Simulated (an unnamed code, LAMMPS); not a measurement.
# A ladder of settings on liquid Na(Br,F) at 1100 K (72 atoms), part 3 of 4

Aim: see how far forces, energy, pressure and gap of liquid Na(Br,F) at 1100 K (72 atoms) move when the settings change, and what each change costs. A setting counts as converged where the r.m.s. difference of forces stays under 1 % of the r.m.s. force.

unnamed code; Kohn-Sham DFT, PBE, PAW (set soft_2), plane waves.

The cell: 36 Na, 18 Br and 18 F. The starting topology of bonds comes from the classical model. The ion parameters were fitted for water, not for melts. Only the Γ point is sampled in the main run, in a cell whose shortest periodic width is 12 Å.

So far. Step 7 (K-mesh 2×2×2): Forces differ from the reference by 0.99 meV/Å r.m.s., 0.31 % of their size, within a tolerance of 1 %; the energy by -0.67 meV/atom. It took 2.4 min and 9 cycles; the reference's time can't be set against it, since the two runs asked for unlike analyses. Step 8 (Cutoff 350 eV): Forces differ from the reference by 1.0 meV/Å r.m.s., 0.33 % of their size, within a tolerance of 1 %; the energy by +30 meV/atom.

**9. Support functions low**

The cell is solved in localised support functions.

This step: Kohn-Sham DFT, PBE, PAW (set soft_2), localised support functions (low) (unnamed code).

Contents of input.yaml:

```yaml
crystal:
  lattice:
    - [12.4798, 0.0, 0.0]
    - [0.0, 12.4798, 0.0]
    - [0.0, 0.0, 12.4798]
  atoms:
    [... the 72 atom lines of step 3 ...]
kpoints:
  mp_grid: { grid: [1, 1, 1] }
hamiltonian:
  xc: pbe
scf:
  occupations: { method: fermi_dirac, width: 0.05 }
  eigensolver: { kind: { support_functions: { accuracy: low } } }
  max_iter: 150
output:
  forces: true
  stress: true
  populations: true
  dos:
    method: { smearing: { sigma: 0.15 } }
    de: 0.1
    projected: { site_lists: { Br: [Br], F: [F], Na: [Na] } }
  eigenvalues: true
```

Command:

```sh
$ dft run input.yaml --threads 8 --pin off --max-ram 15872MiB --backend cpu --events-out ev --progress --plain --runs-dir out
```

Numbers of over 12 decimals in the logs are rounded to 6 here.

Output:

```text
Warning: scf.eigensolver.kind.support_functions: disabling space-group detection — the functions' gradient is summed over unrotated k-points, so no spatial operation reduces the k-mesh or symmetrises the density; time reversal is kept, so that k and −k are solved as one point where they differ and the mesh holds both, and exact exchange and, on two spinor components, a DFT+U term hold to it where the run has them: [...]
settings of this run that can trade accuracy for cost: scf.eigensolver.kind.support_functions; scf.eigensolver.kind.support_functions.accuracy: low [...]
[...]
Crystal: 72 atoms, lattice volume = 1943.672 Å³
Basis set: ecut = 420 eV, 37993 PW (Γ), exchange–correlation on 180×180×180 points (8 copies of the dense FFT grid, shifted against one another)
Bands: 346, of which v1, the nominal top of the filled ones, is band 288 counted from 1 (287 counted from 0)
Symmetry: 1 space group operations
k-points: 1
[...]
SCF iter   1: F=—  HF=-118352.138518 eV  |F-HF|=—  |Δ(HF+E_count)|=         —  Δρ=1.89e-1  dr2=1.04e3  ethr=1.00e-1
[...]
SCF iter  13: F=—  HF=-118247.960630 eV  |F-HF|=—  |Δ(HF+E_count)|=   4.97e-3  Δρ=2.81e-5  dr2=3.04e-5  ethr=3.87e-8  κ⁻¹=3.3e-5(r=7)
SCF iter  14: F=-118247.964742 eV  HF=-118247.964742 eV  |F-HF|=3.39e-7  |Δ(HF+E_count)|=   4.11e-3  Δρ=1.63e-5  dr2=9.20e-6  ethr=5.27e-9
SCF 1 converged in 14 iterations: F = -118248.018541 eV  dr2 = 9.20e-6
[...]
output.dos: on the support functions the solved levels are converged up to 5.428 eV from the Fermi level, so that the curves end at 4.599 eV, below the run's highest bands: a larger scf.n_extra_bands or scf.max_iter (beside forces or a stress its default or more) can extend them
SCF converged after 14 iterations
[...]
Free energy (F): -118248.018541 eV
[...]
Internal energy: -118248.018541 eV  (E = F + TS)
E sigma→0 (E₀):  -118248.018541 eV
Fermi energy:    1.596703 eV
[...]
Σ components = -118248.018541   (vs F -118248.018541, Δ=0.00e0)
--- Forces (eV/Å), atoms counted from 1 ---
  atom   1  Na    -0.22343092    -0.27456370    -0.14786786
  atom   2  Na    -0.26716947     0.12721660    -0.43699085
  atom   3  Na     0.04123845     0.27014993     0.01830591
  atom   4  Na     0.16327052    -0.23802190    -0.18622629
[...]
atom  72  F     -0.05019782     0.05574413    -0.04663019
  max |Σ_I F_I| component: 2.58e-3 eV/Å
--- Stress (GPa, compression-positive) ---
       -1.401744       0.524112      -0.430031
        0.524112      -1.664179      -0.030062
       -0.430031      -0.030062      -1.886096
  P = ⅓ Tr σ = -1.6507 GPa (-16.507 kbar)
--- Band table (eV) ---
[...]
--- Löwdin populations: 72 sites ---
  site symbol       q [e]
     0     Na      8.2494
     1     Na      8.2608
     2     Na      8.2515
[...]
71      F      7.7716
  spilling = 0.003037 (of n_electrons = 576.000000)
[...]
```

Elapsed: 2.3 min, on 8 threads of AMD EPYC 7R13 (Zen 3), shared host; peak memory 4.3 GiB; 17 min of CPU time.

The program notes that the band table was not solved further than the SCF left it and it switched symmetry off.

Keys that differ from the reference: support_functions.accuracy = "low" and scf.max_iter = 150.

Forces differ from the reference by 0.58 meV/Å r.m.s., 0.18 % of their size, well within a tolerance of 1 %; the energy by -2.5 meV/atom.

**10. Norm-conserving potentials (1320 eV)**

Another set of potentials is tried, to see how much of the result hangs on them. Both sets freeze the same number of core electrons. Besides, the cutoff goes from 420 to 1320 eV.

This step: Kohn-Sham DFT, PBE, norm-conserving pseudopotentials, plane waves (unnamed code).

input.yaml, the sections that differ from step 9:

```yaml
hamiltonian:
  xc: pbe
  pseudopotentials: { kind: nc }
scf:
  occupations: { method: fermi_dirac, width: 0.05 }
output:
  forces: true
  stress: true
  populations: intrinsic
  dos:
    method: { smearing: { sigma: 0.15 } }
    de: 0.1
    projected: { site_lists: { Br: [Br], F: [F], Na: [Na] } }
  eigenvalues: true
# crystal, kpoints: as in step 9
```

Output:

```text
[...]
Crystal: 72 atoms, lattice volume = 1943.672 Å³
Basis set: ecut = 1320 eV, 211657 PW (Γ), exchange–correlation on 300×300×300 points (8 copies of the dense FFT grid, shifted against one another)
Bands: 360, of which v1, the nominal top of the filled ones, is band 288 counted from 1 (287 counted from 0)
Symmetry: 1 space group operations
[...]
k-points: 1
[...]
SCF iter   1: F=—  HF=-66912.821479 eV  |F-HF|=—  |Δ(HF+E_count)|=         —  Δρ=2.33e-1  dr2=1.40e3  ethr=3.10e-3  ⟨swp⟩=7.0  Hψ=1578  notcnv=0  defer=33
[...]
SCF iter  13: F=—  HF=-66768.203348 eV  |F-HF|=—  |Δ(HF+E_count)|=   4.54e-7  Δρ=4.80e-6  dr2=3.74e-7  ethr=8.90e-10  ⟨swp⟩=3.0  Hψ=533  notcnv=0  defer=66
SCF iter  14: F=-66768.203348 eV  HF=-66768.203348 eV  |F-HF|=3.12e-8  |Δ(HF+E_count)|=   2.43e-7  Δρ=2.50e-6  dr2=8.93e-8  ethr=1.74e-11  ⟨swp⟩=16.0  Hψ=2503  notcnv=0
SCF 1 converged in 14 iterations: F = -66768.203348 eV  dr2 = 8.93e-8
SCF converged after 14 iterations
Free energy (F): -66768.203348 eV
[...]
Internal energy: -66768.203348 eV  (E = F + TS)
E sigma→0 (E₀):  -66768.203348 eV
Fermi energy:    1.555495 eV
[...]
Σ components = -66768.203348   (vs F -66768.203348, Δ=0.00e0)
--- Forces (eV/Å), atoms counted from 1 ---
  atom   1  Na    -0.22085954    -0.27533674    -0.14907316
  atom   2  Na    -0.26794947     0.12731216    -0.43701504
  atom   3  Na     0.04114344     0.26938128     0.01785478
  atom   4  Na     0.16344066    -0.23829346    -0.18511697
[...]
atom  72  F     -0.04999470     0.05719031    -0.04630496
  max |Σ_I F_I| component: 1.47e-3 eV/Å
--- Stress (GPa, compression-positive) ---
       -1.401819       0.524091      -0.429929
        0.524091      -1.663295      -0.031882
       -0.429929      -0.031882      -1.887106
  P = ⅓ Tr σ = -1.6507 GPa (-16.507 kbar)
--- Band table (eV) ---
[...]
--- intrinsic populations: 72 sites ---
  site symbol       q [e]
     0     Na      8.2444
     1     Na      8.2535
     2     Na      8.2461
[...]
71      F      7.8255
  spilling = 0.000000 (of n_electrons = 576.000000)
```

The job ended after 2 min (8 threads; peak memory 9.4 GiB).

Forces differ from the reference by 0.99 meV/Å r.m.s., 0.31 % of their size.

**11. Cutoff 500 eV**

A higher cutoff tests whether the basis of the reference is converged. It goes from 420 to 500 eV.

This step: Kohn-Sham DFT, PBE, PAW (set soft_2), plane waves (unnamed code).

Changes to input.yaml since step 10:

```diff
@@ -11,3 +11,2 @@
   xc: pbe
-  pseudopotentials: { kind: nc }
 scf:
@@ -17,3 +16,3 @@
   stress: true
-  populations: intrinsic
+  populations: true
   dos:
@@ -23 +22,3 @@
   eigenvalues: true
+basis:
+  ecutwfc: "500 eV"
```

Output:

```text
[...]
Crystal: 72 atoms, lattice volume = 1943.672 Å³
Basis set: ecut = 500 eV, 49317 PW (Γ), exchange–correlation on 192×192×192 points (8 copies of the dense FFT grid, shifted against one another)
Bands: 360, of which v1, the nominal top of the filled ones, is band 288 counted from 1 (287 counted from 0)
Symmetry: 1 space group operations
[...]
k-points: 1
[...]
SCF iter   1: F=—  HF=-118247.976238 eV  |F-HF|=—  |Δ(HF+E_count)|=         —  Δρ=1.26e-3  dr2=5.23e-2  ethr=1.77e-3  ⟨swp⟩=6.0  Hψ=1413  notcnv=0  defer=49
[...]
SCF iter   9: F=—  HF=-118247.950756 eV  |F-HF|=—  |Δ(HF+E_count)|=   3.65e-7  Δρ=3.39e-6  dr2=1.50e-7  ethr=1.74e-11  ⟨swp⟩=14.0  Hψ=1976  notcnv=0
SCF iter  10: F=-118247.950756 eV  HF=-118247.950756 eV  |F-HF|=1.02e-8  |Δ(HF+E_count)|=   5.49e-9  Δρ=5.62e-7  dr2=7.30e-9  ethr=1.74e-11  ⟨swp⟩=4.0  Hψ=796  notcnv=0
SCF 1 converged in 10 iterations: F = -118247.950756 eV  dr2 = 7.30e-9
[...]
SCF converged after 10 iterations
Free energy (F): -118247.950756 eV
[...]
Internal energy: -118247.950756 eV  (E = F + TS)
E sigma→0 (E₀):  -118247.950756 eV
Fermi energy:    1.595800 eV
[...]
Σ components = -118247.950756   (vs F -118247.950756, Δ=0.00e0)
--- Forces (eV/Å), atoms counted from 1 ---
  atom   1  Na    -0.22285109    -0.27461770    -0.14785031
  atom   2  Na    -0.26706075     0.12725922    -0.43677521
  atom   3  Na     0.04099227     0.26989739     0.01783482
  atom   4  Na     0.16304621    -0.23809877    -0.18615023
[...]
atom  72  F     -0.05007807     0.05924385    -0.04634497
  max |Σ_I F_I| component: 5.35e-5 eV/Å
--- Stress (GPa, compression-positive) ---
       -1.404079       0.523568      -0.429742
        0.523568      -1.666829      -0.030725
       -0.429742      -0.030725      -1.888882
  P = ⅓ Tr σ = -1.6533 GPa (-16.533 kbar)
--- Band table (eV) ---
[...]
--- Löwdin populations: 72 sites ---
  site symbol       q [e]
     0     Na      8.2495
     1     Na      8.2608
     2     Na      8.2516
[...]
71      F      7.7711
  spilling = 0.003051 (of n_electrons = 576.000000)
```

Run time: 21 s. Hardware: 8 threads; peak memory 2.8 GiB.

Forces differ from the reference by 0.16 meV/Å r.m.s., 0.050 % of their size, well within a tolerance of 1 %; the energy by -1.5 meV/atom.

**12. A run with a doubtful setting**

A doubtful change is made on purpose, to see how the program answers.

Contents of input.yaml:

```yaml
crystal:
  lattice:
    - [8.73586, 0.0, 0.0]
    - [0.0, 8.73586, 0.0]
    - [0.0, 0.0, 8.73586]
  atoms:
    [... the 72 atom lines of step 3 ...]
kpoints:
  mp_grid: { grid: [1, 1, 1] }
hamiltonian:
  xc: pbe
scf:
  occupations: { method: fermi_dirac, width: 0.05 }
  max_iter: 80
output:
  forces: true
```

Output:

```text
[...]
Crystal: 72 atoms, lattice volume = 666.679 Å³
Basis set: ecut = 420 eV, 13133 PW (Γ), exchange–correlation on 120×120×120 points (8 copies of the dense FFT grid, shifted against one another)
Bands: 360, of which v1, the nominal top of the filled ones, is band 288 counted from 1 (287 counted from 0)
Symmetry: 1 space group operations
[...]
k-points: 1
[...]
SCF iter   1: F=—  HF=-118001.816667 eV  |F-HF|=—  |Δ(HF+E_count)|=         —  Δρ=3.52e-2  dr2=3.95e1  ethr=1.77e-3  ⟨swp⟩=9.0  Hψ=1853  notcnv=0  defer=42
[...]
SCF iter   3: F=—  HF=-117989.163557 eV  |F-HF|=—  |Δ(HF+E_count)|=    1.90e0  Δρ=5.45e-3  dr2=4.30e-1  ethr=9.38e-4  ⟨swp⟩=3.0  Hψ=431  notcnv=0  defer=40
automatic band count: iteration 3 solves 333 bands in place of 360: the levels show a gap, and the empty bands left out lie too high to hold charge; the band table lists the bands solved (type scf.n_extra_bands for more)
SCF iter   4: F=—  HF=-117989.004649 eV  |F-HF|=—  |Δ(HF+E_count)|=   1.59e-1  Δρ=3.18e-3  dr2=3.99e-2  ethr=7.47e-5  ⟨swp⟩=2.0  Hψ=552  notcnv=0  defer=40
[...]
SCF iter   9: F=-117989.000275 eV  HF=-117989.000275 eV  |F-HF|=1.13e-7  |Δ(HF+E_count)|=   3.22e-6  Δρ=8.80e-6  dr2=3.91e-7  ethr=1.16e-10  ⟨swp⟩=5.0  Hψ=1130  notcnv=0
SCF 1 converged in 9 iterations: F = -117989.000275 eV  dr2 = 3.91e-7
[...]
SCF converged after 9 iterations
Free energy (F): -117989.000275 eV
[...]
Internal energy: -117989.000275 eV  (E = F + TS)
E sigma→0 (E₀):  -117989.000275 eV
Fermi energy:    14.649642 eV
[...]
--- Forces (eV/Å), atoms counted from 1 ---
  atom   1  Na     5.57865810     1.28340631    -3.53532689
  atom   2  Na     2.40162947    -3.22295552    -1.64320246
  atom   3  Na     2.01511179     2.69569339    -3.97791862
  atom   4  Na     0.37296971    -3.20780682    -3.38121282
  atom   5  Na     4.84608424     1.65484853    -3.68089319
  atom   6  Na    10.52503772     6.94886656    -6.32088972
  atom   7  Na     5.07391300    -0.15344018     4.12823990
  atom   8  Na     3.56442739     3.79184611     1.29528361
  atom   9  Na     1.54642943    -4.40365129     0.90722292
  atom  10  Na    -0.10231821     1.71503853     3.58285209
  atom  11  Na     3.04997692     1.40735829    -7.31010037
  atom  12  Na     6.92082403    -2.39226433    -0.13595931
  atom  13  Na     1.56317622     2.07422657     4.74843589
  atom  14  Na    -1.60400497     3.64940084    -1.70441666
[...]
atom  71  F     -4.32440937     3.35776030     6.70697504
  atom  72  F      3.19687009    -1.14486064     2.51989702
  max |Σ_I F_I| component: 2.02e-4 eV/Å
```

The job ended after 4.4 s (8 threads; peak memory 1.1 GiB; 30 s of CPU time).

The run converged on the changed input; its numbers don't describe the system as set up.

The fault in the input: a lattice far too small (crystal.lattice = [[8.73586, 0.0, 0.0], [0.0, 8.73586, 0.0], [0.0, 0.0, 8.73586]]). The fix is to restore the lattice.

How far it lies from the reference, the plane-wave single point:

* r.m.s. difference of force components: 4681 meV/Å
* longest difference of force vectors: 15310 meV/Å
* force difference over r.m.s. force: 1458 %

**13. Cost against change**

Differences are against the plane-wave reference (Kohn-Sham DFT, PBE, PAW (set soft_2), plane waves), whose r.m.s. force component is 0.321 eV/Å. Energies are set beside the reference only for runs with its functional, potentials and electron count. The program adds a Pulay correction for the finite basis to its stress, so pressure follows the cutoff otherwise than in a code without one. Times are for 8 threads of AMD EPYC 7R13 (Zen 3), shared host. The reference's time includes Bader charges and grids, which some other runs skip.

| run | Δ force, r.m.s. (meV/Å) | share of r.m.s. force (%) | Δ energy (meV/atom) | Δ pressure (GPa) | Δ gap (eV) | cycles | time | host memory (GiB) |
| --- | --- | --- | --- | --- | --- | --- | --- | --- |
| reference | - | - | - | - | - | 9 | 100 s | 2.3 |
| functional LDA | 71.0 | 22.1 | - | -2.00 | -0.272 | 10 | 18 s | 2.1 |
| functional HSE06 | 31.0 | 9.66 | - | -0.461 | 1.16 | 16 | 4.6 min | 4.9 |
| dispersion D4 ‡ | 3.78 | 1.18 | - | -0.412 | 0 | 9 | 17 s | 2.3 |
| k-mesh 2×2×2 | 0.992 | 0.309 | -0.674 | -0.0099 | 0.0021 | 9 | 2.4 min | 13 |
| cutoff 350 eV | 1.05 | 0.326 | 29.6 | -0.0079 | -1.0e-4 | 10 | 13 s | 1.8 |
| support functions low | 0.582 | 0.181 | -2.48 | 0.0045 | -0.0016 | 14 | 2.3 min | 4.3 |
| norm-conserving potentials (1320 eV) | 0.993 | 0.309 | - | 0.0045 | -5.0e-4 | 14 | 2 min | 9.4 |
| cutoff 500 eV | 0.159 | 0.0496 | -1.54 | 0.0019 | 2.0e-4 | 10 | 21 s | 2.8 |

‡ The program warns that the dispersion model switches parameters near this geometry, so part of these differences may be an artefact.

(Continued in part 4 of 4.)

[Logs are printed without paths, hosts, clocks, repeated set-up lines and the standing remarks that a program may print on its own settings, such as how far it seeks lower states.]

[Hosts, paths, dates, database ids (printed as entryN), source tags and the programs' standing remarks are cut or masked in the printed files.]
